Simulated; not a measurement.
# 3-layer Al2O2 (AB) in a perpendicular field, part 2 of 4

Aim: how the 3-layer Al2O2 (AB) screens a field along its normal, and what the field does to its bands. A positive field points along +c.

Plane-wave DFT, PBEsol-D3(BJ), built-in PAW.

So far. Step 2 (Relaxing the slab): The lattice constant a goes from 2.964 to 2.932 Å.

## 3. Single point, field 0

A sawtooth potential applies the field, turning back in the middle of the vacuum. With the dipole correction the typed value is the field outside the slab. The induced dipole is small, so the SCF threshold is tight.

The cell differs from the one that the last finished run ended in (c 59.827 → 34.929 Å).

Input file input.yaml:

```yaml
crystal:
  lattice:
    - [2.9323801798, 0.0, 0.0]
    - [-1.4661900899, 2.5395157292, 0.0]
    - [0.0, 0.0, 34.9294426566]
  atoms:
    - { symbol: O, position: [0.3333333333, 0.6666666667, 0.2576622848] }
    - { symbol: Al, position: [0.0, 0.0, 0.2767978826] }
    - { symbol: Al, position: [0.0, 0.0, 0.3512660362] }
    - { symbol: O, position: [0.3333333333, 0.6666666667, 0.3702393248] }
    - { symbol: O, position: [0.6666666667, 0.3333333333, 0.4439235483] }
    - { symbol: Al, position: [0.3333333333, 0.6666666667, 0.4628128071] }
    - { symbol: Al, position: [0.3333333333, 0.6666666667, 0.5371871929] }
    - { symbol: O, position: [0.6666666667, 0.3333333333, 0.5560764517] }
    - { symbol: O, position: [0.3333333333, 0.6666666667, 0.6297606752] }
    - { symbol: Al, position: [0.0, 0.0, 0.6487339638] }
    - { symbol: Al, position: [0.0, 0.0, 0.7232021174] }
    - { symbol: O, position: [0.3333333333, 0.6666666667, 0.7423377152] }
kpoints:
  mp_grid: { grid: [18, 18, 1] }
  band_path:
    path: [[0, 0, 0], [0.5, 0, 0], [0.33333333, 0.33333333, 0], [0, 0, 0]]
    npoints: 16
hamiltonian:
  xc: pbesol
  dispersion: d3bj
scf:
  occupations: { method: fermi_dirac, width: 0.05 }
  convergence: { dr2_threshold: 1.0e-10 }
efield:
  axis: 3
  dipole_correction: true
  ramp_position: 0.97
  ramp_width: 0.06
  amplitude: 0
output:
  dos: { projected: true, e_range: [-6, 5] }
  bader: true
  write_potential: true
  write_density: true
  volumetric_format: npy
  elf: true
```

Launch:

```
$ dft run input.yaml --threads 4 --pin off --max-ram 6144MiB --backend cpu --events-out ev --progress --plain --runs-dir out
```

Numbers of over 12 decimals in the logs are rounded to 6 here.

The program printed:

```text
[...]
Crystal: 12 atoms, lattice volume = 260.113 Å³
Basis set: ecut = 420 eV, 5013 PW (Γ)
Bands: 39, of which v1, the nominal top of the filled ones, is band 27 counted from 1 (26 counted from 0)
Symmetry: 6 space group operations
k-points: 37 of 324 (time reversal used)
[...]
SCF iter   1: F=—  HF=-6526.277731 eV  |F-HF|=—  |Δ(HF+E_count)|=         —  Δρ=1.39e-2  dr2=5.81e-1  ethr=1.77e-3  p=-0.000 e·Å  D=-9.67e-14 V/Å  ΔV_dip=0.00 eV  dr2_dipole=6.10e-8  V_vac-E_F(+/−)=5.28/5.28 eV  ⟨swp⟩=9.7  Hψ=8555  notcnv=0  defer=37
efield: sawtooth ramp at fractional position 0.9700 (set: `efield.ramp_position`, or a place that a band, a saddle search or an elastic batch's reference lends), width 0.0600; the density the first Hamiltonian is built on has a dipole p = -0.000 e·Å; the dipole correction subtracts the counter field D = -9.67e-14 V/Å, which shifts the + side's vacuum level by +0.00 eV against the − side's; the planar-averaged density in the ramp window peaks in size at 7.0e-6 e/Å³
[...]
SCF iter   2: F=—  HF=-6526.147031 eV  |F-HF|=—  |Δ(HF+E_count)|=   1.31e-1  Δρ=5.25e-3  dr2=4.77e-2  ethr=1.08e-3  p=-0.000 e·Å  D=-5.70e-5 V/Å  ΔV_dip=0.00 eV  dr2_dipole=4.62e-8  V_vac-E_F(+/−)=4.72/4.72 eV  ⟨swp⟩=2.4  Hψ=2790  notcnv=0  defer=147
[...]
SCF iter  11: F=-6526.133962 eV  HF=-6526.133962 eV  |F-HF|=1.18e-11  |Δ(HF+E_count)|=  2.27e-11  Δρ=4.85e-8  dr2=8.15e-12  ethr=1.00e-12  p=-0.000 e·Å  D=-6.64e-8 V/Å  ΔV_dip=0.00 eV  dr2_dipole=9.65e-14  V_vac-E_F(+/−)=4.32/4.32 eV  ⟨swp⟩=16.4  Hψ=6116  notcnv=0
SCF 1 converged in 11 iterations: F = -6526.133962 eV  dr2 = 8.15e-12
[...]
NSCF: frozen V_eff on 49 k-points
efield: sawtooth ramp at fractional position 0.9700 (kept from the solve that this one continues, or follows in the run), width 0.0600; the density the first Hamiltonian is built on has a dipole p = -0.000 e·Å; the dipole correction subtracts the counter field D = -6.64e-8 V/Å, which shifts the + side's vacuum level by +0.00 eV against the − side's; the planar-averaged density in the ramp window peaks in size at 8.2e-7 e/Å³
[...]
SCF converged after 11 iterations
Free energy (F): -6526.133962 eV
[...]
Internal energy: -6526.133961 eV  (E = F + TS)
E sigma→0 (E₀):  -6526.133962 eV
Entropy (-TS):   -0.000002 eV (-0.000 meV/atom)
Fermi energy:    2.429680 eV
Dipole field:    D = 0.000000 V/Å  (p = 0.000000 e·Å, saw-weighted, corrected)
Work function:   Φ+ = 4.3208 eV   Φ− = 4.3208 eV
Levels:          The Fermi level and band energies are counted from a zero that moves with the ramp; work functions are not
[...]
--- Band table (eV; the first three rows and the last of 37) ---
  k-point 0: bands = [... 23 lower, -2.7381, -1.0844, -0.6735, -0.1190, 3.3673, 3.6612, 4.2107, 5.8807, ... 8 higher]
  k-point 1: bands = [... 23 lower, -2.7590, -0.9660, -0.5959, -0.0744, 3.5326, 3.8104, 4.3451, 5.9785, ... 8 higher]
  k-point 2: bands = [... 23 lower, -2.8186, -0.7094, -0.4172, 0.0320, 3.9703, 4.2080, 4.7010, 6.2411, ... 8 higher]
  k-point 36: bands = [... 23 lower, -2.3669, 1.8118, 1.8129, 1.9706, 3.1507, 3.1523, 3.2953, 6.0615, ... 8 higher]
--- Bader charges: 12 sites ---
  site symbol  charge [e]  shift [e]
     0      O     -1.7494     0.0016
     1     Al      1.7502     0.0017
     2     Al      1.7496     0.0014
     3      O     -1.7497     0.0015
     4      O     -1.7527     0.0015
     5     Al      1.7518     0.0015
     6     Al      1.7518     0.0015
     7      O     -1.7526     0.0015
     8      O     -1.7497     0.0015
     9     Al      1.7496     0.0014
    10     Al      1.7503     0.0017
    11      O     -1.7494     0.0016
  estimated error of the sums over rays = 5.3e-4 e
```

It took 86 s on 4 threads of Arm Neoverse N1, shared host; peak memory 0.79 GiB; 5.6 min of CPU time.

The column dr2 measures how far the density is from self-consistency, as an energy; F and HF (Harris–Foulkes) agree once it is small.

Numbers from this step:

```yaml
dipole_along_the_normal: 4.31e-7 e·Å
gap_along_the_path: 0.9695 eV
smallest_direct_gap_along_the_path: 1.180 eV
ionisation_energy_upper_face: 4.780 eV
electron_affinity_upper_face: 3.810 eV
gap_the_smaller_of_path_and_mesh: 0.9695 eV
```

Running mean over a fixed 2.8 Å (it still follows the layers) of the planar mean; the ramp of the sawtooth is left out. Electron's electrostatic potential energy less the Fermi level against z:

```
z (Å)  electron's electrostatic potential energy less the Fermi level (eV)
    4                                                                 4.32
    5                                                                 4.32
    6                                                                 4.31
    7                                                                 3.96
    8                                                               -0.885
    9                                                                -5.26
   10                                                                -5.96
   11                                                                -4.28
   12                                                                -6.06
   13                                                                -5.14
   14                                                                -2.53
   15                                                                -3.58
   16                                                                -5.96
   17                                                                -4.86
   18                                                                -5.03
   19                                                                -5.90
   20                                                                -3.38
   21                                                                -2.60
   22                                                                -5.34
   23                                                                -5.99
   24                                                                -4.26
   25                                                                -6.05
   26                                                                -5.04
   27                                                               -0.443
   28                                                                 4.04
   29                                                                 4.31
   30                                                                 4.32
   31                                                                 4.32
```

The density of states has structure finer than the step of the table below, so its rows give means over 0.25 eV, whole bins alone (the curve runs from -6 to 2.49 eV). Peaks (eV: height): -5.890: 17.5, -5.750: 17.8, -5.420: 17.7, -5.310: 13.9, -5.040: 10.6, -4.840: 10.7, -4.790: 18.6.

Density of states against energy, zero at the Fermi level of the run, which the smearing sets inside the gap; means over each step:

energy (eV), density of states (states/eV a cell) and a bar:
```
    -5.75       15.7 ##############################
    -5.50       14.7 ############################
    -5.25        9.4 ##################
    -5.00        7.4 ##############
    -4.75        4.3 ########
    -4.50        0.0 
    -4.25        0.0 
    -4.00        0.0 
    -3.75        0.0 
    -3.50        0.1 
    -3.25        0.3 #
    -3.00        0.7 #
    -2.75        1.0 ##
    -2.50        1.8 ####
    -2.25        3.0 ######
    -2.00        3.8 #######
    -1.75        4.0 ########
    -1.50        4.3 ########
    -1.25        2.6 #####
    -1.00        1.4 ###
    -0.75        0.9 ##
    -0.50        0.1 
    -0.25        0.0 
     0.00        0.0 
     0.25        0.0 
     0.50        0.2 
     0.75        1.7 ###
     1.00        3.2 ######
     1.25        2.2 ####
     1.50        1.8 ####
     1.75        1.7 ###
     2.00        1.7 ###
     2.25        1.7 ###
```

Projected DOS per atom over height of the atomic layer and energy from the Fermi level. Layers: O Al Al O O Al Al O O Al Al O from below.

Ten even steps from '0' (0.00 states/eV) to '9' (2.49 states/eV), each cell a mean:
```
000000000000
000000000000
000000000000
000001100000
011000000110
000000000000
000000000000
000000000000
000000000000
000001100000
012001100210
111111111111
100100001001
000000000000
000000000000
000000000000
000000000000
000000000000
000020020000
400440044004
800680086008
911881188119
```
Columns: height of the atomic layer (Å) from 9 to 25.9 (not evenly spaced); rows upwards: energy from the Fermi level (eV) from -5.96 to 2.5.

Electronic bands along the path, in eV, zero at the Fermi level of the run, which the smearing sets inside the gap:

```csv
point,band 24,band 25,band 26,band 27,band 28,band 29,band 30,band 31
Γ,-5.17,-3.51,-3.10,-2.55,0.94,1.23,1.78,3.45
halfway,-5.18,-2.43,-2.33,-2.08,3.04,3.12,3.40,4.01
M,-4.85,-1.55,-1.54,-1.39,0.51,0.54,0.75,3.70
halfway,-4.80,-1.22,-1.22,-1.06,0.83,0.83,0.99,4.38
K,-4.80,-0.62,-0.62,-0.46,0.72,0.72,0.87,3.63
halfway,-5.07,-2.20,-2.16,-1.96,3.58,3.62,3.83,4.19
Γ,-5.17,-3.51,-3.10,-2.55,0.94,1.23,1.78,3.45
```

ELF in the ca plane at fractional y = 0.667, with atoms of O and Al within 0.2 Å of it. It is the smooth field of the valence electrons, not physical close to the nuclei.

Values, 5 rows by 16 columns, each cell a mean:
```
0.00 0.00 0.00 0.00 0.00 0.00 0.02 0.13 0.17 0.65 0.51 0.17 0.08 0.26 0.67 0.28
0.00 0.00 0.00 0.00 0.00 0.00 0.11 0.49 0.45 0.46 0.39 0.53 0.35 0.18 0.60 0.33
0.00 0.00 0.00 0.00 0.00 0.02 0.37 0.76 0.67 0.15 0.22 0.71 0.72 0.07 0.13 0.30
0.00 0.00 0.00 0.00 0.00 0.03 0.41 0.72 0.64 0.12 0.21 0.63 0.74 0.07 0.05 0.31
0.00 0.00 0.00 0.00 0.00 0.01 0.20 0.68 0.59 0.33 0.31 0.69 0.52 0.13 0.47 0.32
```
Columns run along c (16.0 Å, from fractional 0.04 to 0.50 of the cell), rows up along a (2.9 Å). Atoms in or near the plane, at fractional coordinates: O at (0.26, 0.33), O at (0.37, 0.33), Al at (0.46, 0.33).

Electrostatic potential energy in the ca plane at fractional y = 0.667, with atoms of O and Al within 0.2 Å of it. With pseudopotentials it is smooth inside the atoms' cores, unlike the true potential.

Ten even steps from '0' (-35 eV) to '9' (7 eV), each cell a mean:
```
99999999999999999999986567898655789999988888
99999999999999999999986567898655789999988889
99999999999999999999987678998767789999986668
99999999999999999999633788999875258999864546
99999999999999999998200489999971006999745765
99999999999999999998200489999970006999745765
99999999999999999999622789999884148999854546
99999999999999999999987778998777789999976567
```
Columns run along c (16.0 Å, from fractional 0.04 to 0.50 of the cell; values clipped at the 3rd and 97th percentile), rows up along a (2.9 Å). Atoms in or near the plane, at fractional coordinates: O at (0.26, 0.33), O at (0.37, 0.33), Al at (0.46, 0.33).

Valence density in the ca plane at fractional y = 0.667, with atoms of O and Al within 0.2 Å of it. It is the smooth field of the valence electrons, not physical close to the nuclei.

Ten steps, logarithmic in the rise over the least value, from '0' (0.0 e/Å³) to '9' (6.6 e/Å³), each cell a mean:
```
00000000000000000001223222222222321012344322
00000000000000000001222222222222221012344322
00000000000000000002344332222234442111344322
00000000000000000013677532212346774211233223
00000000000000000025899742111358996311121113
00000000000000000025899742111368996311121113
00000000000000000013687532112347874211222223
00000000000000000002355432222234542111344322
```
Columns run along c (16.0 Å, from fractional 0.04 to 0.50 of the cell), rows up along a (2.9 Å). Atoms in or near the plane, at fractional coordinates: O at (0.26, 0.33), O at (0.37, 0.33), Al at (0.46, 0.33).

The gap is 0.97 eV, with the valence edge 4.78 eV and the conduction edge 3.81 eV under the upper vacuum level.

## 4. Atoms held, field 0.05 V/Å

input.yaml, as its differences from that of step 3:

```diff
@@ -34,6 +34,4 @@
   ramp_width: 0.06
-  amplitude: 0
+  amplitude: 0.05
 output:
-  dos: { projected: true, e_range: [-6, 5] }
-  bader: true
   write_potential: true
@@ -41,2 +39 @@
   volumetric_format: npy
-  elf: true
```

The program printed:

```text
[...]
Crystal: 12 atoms, lattice volume = 260.113 Å³
Basis set: ecut = 420 eV, 5013 PW (Γ)
Bands: 39, of which v1, the nominal top of the filled ones, is band 27 counted from 1 (26 counted from 0)
Symmetry: 6 space group operations
k-points: 37 of 324 (time reversal used)
[...]
k-point 0: bands = [... 23 lower, -2.7094, -1.0951, -0.6680, -0.1137, 3.3499, 3.6726, 4.2157, 5.8199, ... 8 higher]
  k-point 1: bands = [... 23 lower, -2.7317, -0.9781, -0.5895, -0.0688, 3.5142, 3.8227, 4.3502, 5.9140, ... 8 higher]
  k-point 2: bands = [... 23 lower, -2.7947, -0.7251, -0.4078, 0.0383, 3.9488, 4.2228, 4.7065, 6.1665, ... 8 higher]
  k-point 36: bands = [... 23 lower, -2.3663, 1.7243, 1.9003, 1.9705, 3.0634, 3.2395, 3.2952, 5.9754, ... 8 higher]
[key lines of the parts left out:]
SCF converged after 14 iterations
Free energy (F): -6526.134695 eV
Fermi energy:    2.408872 eV
Dipole field:    D = 0.020392 V/Å  (p = 0.029313 e·Å, saw-weighted, corrected)
```

Run time: 41 s. Hardware: 4 threads; peak memory 0.73 GiB.

The dipole is 0.0293 e·Å, and the gap 0.900 eV.

## 5. Atoms held, field -0.05 V/Å

input.yaml, as its differences from that of step 4:

```diff
@@ -34,3 +34,3 @@
   ramp_width: 0.06
-  amplitude: 0.05
+  amplitude: -0.05
 output:
```

The program printed:

```text
[...]
Crystal: 12 atoms, lattice volume = 260.113 Å³
Basis set: ecut = 420 eV, 5013 PW (Γ)
Bands: 39, of which v1, the nominal top of the filled ones, is band 27 counted from 1 (26 counted from 0)
Symmetry: 6 space group operations
k-points: 37 of 324 (time reversal used)
[...]
k-point 0: bands = [... 23 lower, -2.7094, -1.0951, -0.6680, -0.1137, 3.3499, 3.6726, 4.2157, 5.8199, ... 8 higher]
  k-point 1: bands = [... 23 lower, -2.7317, -0.9781, -0.5895, -0.0688, 3.5142, 3.8227, 4.3502, 5.9140, ... 8 higher]
  k-point 2: bands = [... 23 lower, -2.7947, -0.7251, -0.4078, 0.0383, 3.9488, 4.2228, 4.7065, 6.1665, ... 8 higher]
  k-point 36: bands = [... 23 lower, -2.3663, 1.7243, 1.9003, 1.9705, 3.0634, 3.2395, 3.2952, 5.9754, ... 8 higher]
[key lines of the parts left out:]
SCF converged after 14 iterations
Free energy (F): -6526.134695 eV
Fermi energy:    2.408873 eV
Dipole field:    D = -0.020392 V/Å  (p = -0.029313 e·Å, saw-weighted, corrected)
```

The job ended after 41 s (4 threads; peak memory 0.73 GiB; 2.7 min of CPU time).

The dipole is -0.0293 e·Å, and the gap 0.900 eV.

## 6. Atoms held, field 0.1 V/Å

input.yaml, as its differences from that of step 5:

```diff
@@ -34,3 +34,3 @@
   ramp_width: 0.06
-  amplitude: -0.05
+  amplitude: 0.1
 output:
```

The program printed:

```text
[...]
Crystal: 12 atoms, lattice volume = 260.113 Å³
Basis set: ecut = 420 eV, 5013 PW (Γ)
Bands: 39, of which v1, the nominal top of the filled ones, is band 27 counted from 1 (26 counted from 0)
Symmetry: 6 space group operations
k-points: 37 of 324 (time reversal used)
[...]
k-point 0: bands = [... 23 lower, -2.6067, -1.1253, -0.6538, -0.0977, 3.3049, 3.6997, 4.2308, 5.6996, ... 8 higher]
  k-point 1: bands = [... 23 lower, -2.6293, -1.0113, -0.5729, -0.0521, 3.4671, 3.8513, 4.3656, 5.7881, ... 8 higher]
  k-point 2: bands = [... 23 lower, -2.6934, -0.7662, -0.3854, 0.0570, 3.8961, 4.2555, 4.7231, 6.0273, ... 8 higher]
  k-point 36: bands = [... 23 lower, -2.2939, 1.6364, 1.9702, 1.9879, 2.9754, 3.2949, 3.3271, 5.8876, ... 8 higher]
[key lines of the parts left out:]
SCF converged after 14 iterations
Free energy (F): -6526.136894 eV
Fermi energy:    2.384199 eV
Dipole field:    D = 0.040797 V/Å  (p = 0.058645 e·Å, saw-weighted, corrected)
```

The job ended after 41 s (4 threads; peak memory 0.73 GiB; 2.7 min of CPU time).

The dipole is 0.0586 e·Å, and the gap 0.798 eV.

## 7. Single point, field 0.2 V/Å

input.yaml, as its differences from that of step 6:

```diff
@@ -34,3 +34,3 @@
   ramp_width: 0.06
-  amplitude: 0.1
+  amplitude: 0.2
 output:
```

The program printed:

```text
[...]
Crystal: 12 atoms, lattice volume = 260.113 Å³
Basis set: ecut = 420 eV, 5013 PW (Γ)
Bands: 39, of which v1, the nominal top of the filled ones, is band 27 counted from 1 (26 counted from 0)
Symmetry: 6 space group operations
k-points: 37 of 324 (time reversal used)
[...]
k-point 0: bands = [... 23 lower, -2.4076, -1.2209, -0.6170, -0.0386, 3.1772, 3.7585, 4.2879, 5.3559, ... 8 higher]
  k-point 1: bands = [... 23 lower, -2.4302, -1.1137, -0.5323, 0.0099, 3.3360, 3.9112, 4.4242, 5.4327, ... 8 higher]
  k-point 2: bands = [... 23 lower, -2.4944, -0.8835, -0.3378, 0.1264, 3.7564, 4.3177, 4.7863, 5.6511, ... 8 higher]
  k-point 36: bands = [... 23 lower, -2.1133, 1.4675, 1.9691, 2.1553, 2.8062, 3.2938, 3.4947, 5.7189, ... 8 higher]
[key lines of the parts left out:]
SCF converged after 14 iterations
Free energy (F): -6526.145708 eV
Fermi energy:    2.372425 eV
Dipole field:    D = 0.082037 V/Å  (p = 0.117927 e·Å, saw-weighted, corrected)
```

Elapsed: 42 s, on 4 threads; peak memory 0.73 GiB; 2.7 min of CPU time.

The dipole is 0.118 e·Å, and the gap 0.465 eV.

## 8. Atoms held, field 0.3 V/Å

input.yaml, as its differences from that of step 7:

```diff
@@ -34,4 +34,6 @@
   ramp_width: 0.06
-  amplitude: 0.2
+  amplitude: 0.3
 output:
+  dos: { projected: true, e_range: [-6, 5] }
+  bader: true
   write_potential: true
@@ -39 +41,2 @@
   volumetric_format: npy
+  elf: true
```

The program printed:

```text
[...]
Crystal: 12 atoms, lattice volume = 260.113 Å³
Basis set: ecut = 420 eV, 5013 PW (Γ)
Bands: 39, of which v1, the nominal top of the filled ones, is band 27 counted from 1 (26 counted from 0)
Symmetry: 6 space group operations
k-points: 37 of 324 (time reversal used)
[...]
10     Al      2.0312     0.0011     1.8639
    11      O     -1.7436     0.0016    -1.7481
  maxima off the nuclei: 3, with 0.7215 electrons
  on the straight line to a nucleus their density falls by 6.6e-5 to 1.4e-4 of itself; PAW files or a low cutoff
  can make one that falls by little (a run on other files and one at a higher cutoff tell): if they did, read the shared
  charge, to which what the maxima have on the atom's side is counted
  estimated error of the sums over rays = 6.6e-4 e
[key lines of the parts left out:]
SCF converged after 15 iterations
Free energy (F): -6526.160639 eV
Fermi energy:    2.368513 eV
Dipole field:    D = 0.126474 V/Å  (p = 0.181804 e·Å, saw-weighted, corrected)
```

It took 96 s on 4 threads; peak memory 0.77 GiB; 6.3 min of CPU time.

The dipole is 0.182 e·Å, and the gap 0.239 eV.

(Continued in part 3 of 4.)

[Logs are printed without paths, hosts, clocks, repeated set-up lines and the standing remarks that a program may print on its own settings, such as how far it seeks lower states.]

[Hosts, paths, dates, database ids (printed as entryN), source tags and the programs' standing remarks are cut or masked in the printed files.]

[Maps of the electrostatic potential energy from the program leave out the sawtooth potential of an applied field or a dipole correction, so their vacuum need not be flat; planar profiles and work functions include it.]

[The density of states shown here was stored with 400 of the rows of the run's finer table, so its peaks can read low, often by over a quarter, or be missed, and its means over a window can be off by a tenth or more.]
